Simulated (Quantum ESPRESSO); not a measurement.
# 2H-WTe2, 2 layers, AA' stacking, stepped through the field along the normal, part 2 of 4

Wanted: a table for 2H-WTe2, 2 layers, AA' stacking against the field along the normal, and what can be fitted to it.

Quantum ESPRESSO 7.5; plane-wave DFT, PBE, GBRV ultrasoft pseudopotentials.

So far. Step 2 (Relaxing cell and ions of the reference):  The last row is no step: it is a fresh SCF in the final cell with a new plane-wave basis, +2 meV from the row before.

## (3) SCF with pw.x, 0 V/Å

The self-consistent run of this member.

Level of this step: plane-wave DFT, PBE, GBRV ultrasoft pseudopotentials (Quantum ESPRESSO 7.5).

m0.scf.in reads:

```
&control
  prefix = 'm0.scf'
  outdir = './out'
  pseudo_dir = './pseudo'
  calculation = 'scf'
  tprnfor = .true.
  tefield = .true.
  dipfield = .true.
/
&system
  ibrav = 0
  nat = 6
  ntyp = 2
  ecutwfc = 40
  ecutrho = 200
  occupations = 'smearing'
  smearing = 'fd'
  degauss = 0.002
  edir = 3
  emaxpos = 0.97
  eopreg = 0.04
  eamp = 0.0
  nbnd = 32
/
&electrons
  conv_thr = 1e-09
  mixing_beta = 0.4
  electron_maxstep = 120
  mixing_mode = 'plain'
/
ATOMIC_SPECIES
  Te  127.6000  te_pbe_v1.uspp.F.UPF
  W   183.8400  w_pbe_v1.2.uspp.F.UPF
CELL_PARAMETERS angstrom
  3.52058642800000 0.00000000000000 0.00000000000000
  -1.76029321400000 3.04891728300000 0.00000000000000
  0.00000000000000 0.00000000000000 28.16726368800000
ATOMIC_POSITIONS crystal
  Te  0.333333333300 0.666666666700 0.312494914800
  W   0.000000000000 0.000000000000 0.377381472800
  Te  0.333333333300 0.666666666700 0.442336815000
  Te  0.000000000000 0.000000000000 0.557663185000
  W   0.333333333300 0.666666666700 0.622618527200
  Te  0.000000000000 0.000000000000 0.687505085200
K_POINTS automatic
  12 12 1 0 0 0
```

The run is started by

```sh
$ OMP_NUM_THREADS=1 mpirun -n 4 pw.x -nk 4 -in m0.scf.in > m0.scf.out
```

The log of the run:

```text
[banner, memory and clock lines left out]
Program PWSCF v.7.5 starts
[citation notice left out]

[...]
bravais-lattice index     =            0
     lattice parameter (alat)  =       6.6529  a.u.
     unit-cell volume          =    2040.3370 (a.u.)^3
     number of atoms/cell      =            6
     number of atomic types    =            2
     number of electrons       =        52.00
     number of Kohn-Sham states=           32
     kinetic-energy cutoff     =      40.0000  Ry
     charge density cutoff     =     200.0000  Ry
     scf convergence threshold =      1.0E-09
     mixing beta               =       0.4000
     number of iterations used =            8  plain     mixing
     Exchange-correlation= SLA  PW   PBE  PBE
                           (   1   4   3   4   0   0   0)

[...]
PseudoPot. # 1 for Te read from file:
     ./pseudo/te_pbe_v1.uspp.F.UPF
     Pseudo is Ultrasoft + core correction, Zval =  6.0
     Generated by new atomic code, or converted to UPF format
     Using radial grid of  891 points,  5 beta functions with:
                l(1) =   0
                l(2) =   0
                l(3) =   1
                l(4) =   1
                l(5) =   2
     Q(r) pseudized with  6 coefficients,  rinner =    1.800   1.800   1.800
                                                       1.800   1.800

     PseudoPot. # 2 for W  read from file:
     ./pseudo/w_pbe_v1.2.uspp.F.UPF
     Pseudo is Ultrasoft + core correction, Zval = 14.0
     Generated by new atomic code, or converted to UPF format
     Using radial grid of  923 points,  8 beta functions with:
                l(1) =   0
                l(2) =   0
                l(3) =   0
                l(4) =   1
                l(5) =   1
                l(6) =   2
                l(7) =   2
                l(8) =   3
     Q(r) pseudized with  6 coefficients,  rinner =    1.350   1.350   1.350
                                                       1.350   1.350   1.350
                                                       1.350

     atomic species   valence    mass     pseudopotential
     Te                6.00   127.60000     Te( 1.00)
     W                14.00   183.84000     W ( 1.00)

     No symmetry found

[...]
number of k points=    74  Fermi-Dirac smearing, width (Ry)=  0.0020
[...]
Dense  grid:    97133 G-vectors     FFT dimensions: (  30,  30, 240)

     Smooth grid:    69857 G-vectors     FFT dimensions: (  27,  27, 216)

     Initial potential from superposition of free atoms

     starting charge      51.7985, renormalised to      52.0000

     negative rho (up, down):  1.205E-01 0.000E+00

     Adding external electric field

     Computed dipole along edir(3) :
        Dipole                0.0000 Ry au,          0.0000 Debye
        Dipole field          0.0000 Ry au,

        Potential amp.       -0.0000 Ry
        Total length         51.0993 bohr

     Starting wfcs are   42 randomized atomic wfcs

     per-process dynamical memory:   159.1 Mb

     Self-consistent Calculation

     iteration #  1     ecut=    40.00 Ry     beta= 0.40
     Davidson diagonalization with overlap
     ethr =  1.00E-02,  avg # of iterations =  2.0

     Threshold (ethr) on eigenvalues was too large:
     Diagonalizing with lowered threshold

     Davidson diagonalization with overlap
     ethr =  5.37E-04,  avg # of iterations =  1.3

     negative rho (up, down):  1.225E-01 0.000E+00

     Adding external electric field

     Computed dipole along edir(3) :
        Dipole                0.0001 Ry au,          0.0003 Debye
        Dipole field          0.0000 Ry au,

        Potential amp.       -0.0001 Ry
        Total length         51.0993 bohr

     total energy              =    -424.18374940 Ry
     estimated scf accuracy    <       0.30070715 Ry

     iteration #  2     ecut=    40.00 Ry     beta= 0.40
[...]
negative rho (up, down):  1.225E-01 0.000E+00

[...]
Dipole               -0.0002 Ry au,         -0.0004 Debye
[...]
total energy              =    -424.20695872 Ry
     estimated scf accuracy    <       0.59578825 Ry

     iteration #  3     ecut=    40.00 Ry     beta= 0.40
[...]
negative rho (up, down):  1.239E-01 0.000E+00

[...]
Dipole                0.0017 Ry au,          0.0042 Debye
[...]
total energy              =    -424.27200073 Ry
     estimated scf accuracy    <       0.01808809 Ry

     iteration #  4     ecut=    40.00 Ry     beta= 0.40
[...]
negative rho (up, down):  1.245E-01 0.000E+00

[...]
Dipole               -0.0006 Ry au,         -0.0014 Debye
[...]
total energy              =    -424.27183626 Ry
     estimated scf accuracy    <       0.12580685 Ry

     iteration #  5     ecut=    40.00 Ry     beta= 0.40
[...]
negative rho (up, down):  1.248E-01 0.000E+00

[...]
Dipole                0.0034 Ry au,          0.0086 Debye
[...]
total energy              =    -424.27534926 Ry
     estimated scf accuracy    <       0.01241813 Ry

     iteration #  6     ecut=    40.00 Ry     beta= 0.40
[...]
negative rho (up, down):  1.252E-01 0.000E+00

[...]
Dipole               -0.0133 Ry au,         -0.0338 Debye
[...]
total energy              =    -424.27849741 Ry
     estimated scf accuracy    <       0.00649728 Ry

[...]
iteration # 15     ecut=    40.00 Ry     beta= 0.40
[...]
negative rho (up, down):  1.251E-01 0.000E+00

[...]
Dipole                0.0000 Ry au,          0.0000 Debye
[...]
total energy              =    -424.27899782 Ry
     estimated scf accuracy    <          2.0E-09 Ry

     iteration # 16     ecut=    40.00 Ry     beta= 0.40
[...]
negative rho (up, down):  1.251E-01 0.000E+00

[...]
Dipole               -0.0000 Ry au,         -0.0000 Debye
[...]
total energy              =    -424.27899782 Ry
     estimated scf accuracy    <          3.9E-09 Ry

     iteration # 17     ecut=    40.00 Ry     beta= 0.40
[...]
negative rho (up, down):  1.251E-01 0.000E+00

[...]
Dipole                0.0000 Ry au,          0.0000 Debye
[...]
total energy              =    -424.27899782 Ry
     estimated scf accuracy    <          1.1E-09 Ry

     iteration # 18     ecut=    40.00 Ry     beta= 0.40
[...]
negative rho (up, down):  1.251E-01 0.000E+00

[...]
Dipole               -0.0000 Ry au,         -0.0000 Debye
[...]
End of self-consistent calculation

          k = 0.0000 0.0000 0.0000 (  8723 PWs)   bands (ev):

   -71.1573 -71.1573 -35.3759 -35.3757 -35.3086 -35.3086 -35.3085 -35.3085
   -10.4220 -10.2318  -9.3266  -9.0305  -3.3122  -2.5673   0.0681   1.0711
     1.0711   1.0805   1.0805   1.3621   1.9758   1.9758   2.0051   2.0051
     2.0877   2.8970   5.8791   5.8791   5.9701   5.9702   6.1243   6.1243

          k = 0.0000 0.0962 0.0000 (  8777 PWs)   bands (ev):

   -71.1570 -71.1570 -35.3749 -35.3746 -35.3161 -35.3160 -35.3106 -35.3105
   -10.3190 -10.1288  -9.2545  -8.9640  -3.1944  -2.4502   0.0123   0.7862
     0.8052   1.1350   1.1532   1.1674   1.8200   1.8542   1.9037   1.9983
     2.1239   2.8241   5.5579   5.5925   5.6418   5.6920   5.8213   6.0392

[...]
the Fermi energy is     3.4067 ev

!    total energy              =    -424.27899782 Ry
     estimated scf accuracy    <          1.9E-11 Ry
     smearing contrib. (-TS)   =      -0.00000000 Ry
     internal energy E=F+TS    =    -424.27899782 Ry

     The total energy is F=E-TS. E is the sum of the following terms:
     one-electron contribution =   -2480.17421423 Ry
     hartree contribution      =    1245.45814724 Ry
     xc contribution           =    -140.40752730 Ry
     ewald contribution        =     950.84459647 Ry
     electric field correction =       0.00000000 Ry

     convergence has been achieved in  18 iterations

     negative rho (up, down):  1.251E-01 0.000E+00

     Forces acting on atoms (cartesian axes, Ry/au):

     atom    1 type  1   force =    -0.00000001   -0.00000000   -0.00579640
     atom    2 type  2   force =     0.00000001   -0.00000001   -0.00217914
     atom    3 type  1   force =    -0.00000000   -0.00000001    0.00008035
     atom    4 type  1   force =     0.00000000   -0.00000000   -0.00008048
     atom    5 type  2   force =     0.00000000    0.00000002    0.00217923
     atom    6 type  1   force =    -0.00000000    0.00000000    0.00579644

     Total force =     0.008758     Total SCF correction =     0.000021

[...]
```

The job ended after 3.8 min (4 MPI ranks of Arm Neoverse V1, shared host; peak memory 1.3 GiB).

Read from the output:

| Item | Value |
| --- | --- |
| free energy | -5772.6098 eV |
| Fermi energy | 3.407 eV |
| dipole along the normal | 0 e·Å |
| valence top, on the run's zero | 2.929 eV |
| conduction bottom, on the run's zero | 3.941 eV |
| gap by band count | 1.013 eV |

## (4) Electrostatic potential, 0 V/Å

plot_num = 11 writes the bare and Hartree potential, from which vacuum levels or, in a crystal, the mean potential are read.

m0.pot.in reads:

```
&inputpp
  prefix = 'm0.scf'
  outdir = './out'
  filplot = 'm0.pot.dat'
  plot_num = 11
/
```

The run is started by

```sh
$ OMP_NUM_THREADS=1 mpirun -n 4 pp.x -in m0.pot.in > m0.pot.out
```

The log of the run:

```text
[banner, memory and clock lines left out]
Program POST-PROC v.7.5 starts

          URL

     ./out/m0.scf.save/

     IMPORTANT: XC functional enforced from input :
     Exchange-correlation= PBE
                           (   1   4   3   4   0   0   0)
     Any further DFT definition will be discarded
     Please, verify this is what you really want

     negative rho (up, down):  1.251E-01 0.000E+00

     Adding external electric field

     Computed dipole along edir(3) :
        Dipole               -0.0000 Ry au,         -0.0000 Debye
        Dipole field         -0.0000 Ry au,

        Potential amp.        0.0000 Ry
        Total length         51.0993 bohr

     Calling punch_plot, plot_num =  11

     Adding external electric field

     Computed dipole along edir(3) :
        Dipole               -0.0000 Ry au,         -0.0000 Debye
        Dipole field         -0.0000 Ry au,

        Potential amp.        0.0000 Ry
        Total length         51.0993 bohr

     Writing data to file  m0.pot.dat
     Message from routine chdens:
     namelist plot not found or invalid, exiting
```

Wall time 1.2 s (4 MPI ranks); peak memory 0.18 GiB.

This step gave:

| Item | Value |
| --- | --- |
| slope of the potential above | 1.12e-4 eV/Å |
| upper vacuum line continued to the top atoms, over the valence top | 4.541 eV |
| slope of the potential below | -8.87e-5 eV/Å |
| lower vacuum line continued to the bottom atoms, over the valence top | 4.541 eV |
| vacuum level at the upper face over the valence top of the mesh | 4.542 eV |
| vacuum level at the lower face over the valence top of the mesh | 4.542 eV |

The potential energy, planar mean oscillates, so the rows of the table below give means over windows of 1 Å about each position, cut where the curve ends. Its maxima inside the range that stand out by 2 % of the span (Å: eV): 8.8: 21.7, 12.4: 21.7, 14.1: 3.22, 15.7: 21.7, 19.4: 21.7. Its minima: 7.9: 0.509, 10.7: -9.42, 13.4: 0.460, 14.8: 0.460, 17.5: -9.42, 20.3: 0.509.

Electrostatic potential energy of an electron, with the sawtooth; zero at the highest filled level of the SCF mesh. Table of potential energy, planar mean by z; means over each step:

| z (Å) | potential energy, planar mean (eV) |
| --- | --- |
| 0 | 4.54 |
| 1 | 4.54 |
| 2 | 4.54 |
| 3 | 4.54 |
| 4 | 4.54 |
| 5 | 4.54 |
| 6 | 4.50 |
| 7 | 3.94 |
| 8 | 5.09 |
| 9 | 15.6 |
| 10 | -5.52 |
| 11 | -7.53 |
| 12 | 10.1 |
| 13 | 9.68 |
| 14 | 2.62 |
| 15 | 6.49 |
| 16 | 14.0 |
| 17 | -6.39 |
| 18 | -6.96 |
| 19 | 12.4 |
| 20 | 7.86 |
| 21 | 3.58 |
| 22 | 4.48 |
| 23 | 4.54 |
| 24 | 4.54 |
| 25 | 4.54 |
| 26 | 4.54 |
| 27 | 4.54 |
| 28 | 4.54 |

(Continued in part 3 of 4.)

[Logs are printed without paths, hosts, clocks, repeated set-up lines and the standing remarks that a program may print on its own settings, such as how far it seeks lower states.]

[Hosts, paths, dates, database ids (printed as entryN), source tags and the programs' standing remarks are cut or masked in the printed files.]

[Maps of the electrostatic potential energy from the unnamed code leave out the sawtooth potential of an applied field or a dipole correction, so their vacuum need not be flat; planar profiles and work functions include it.]
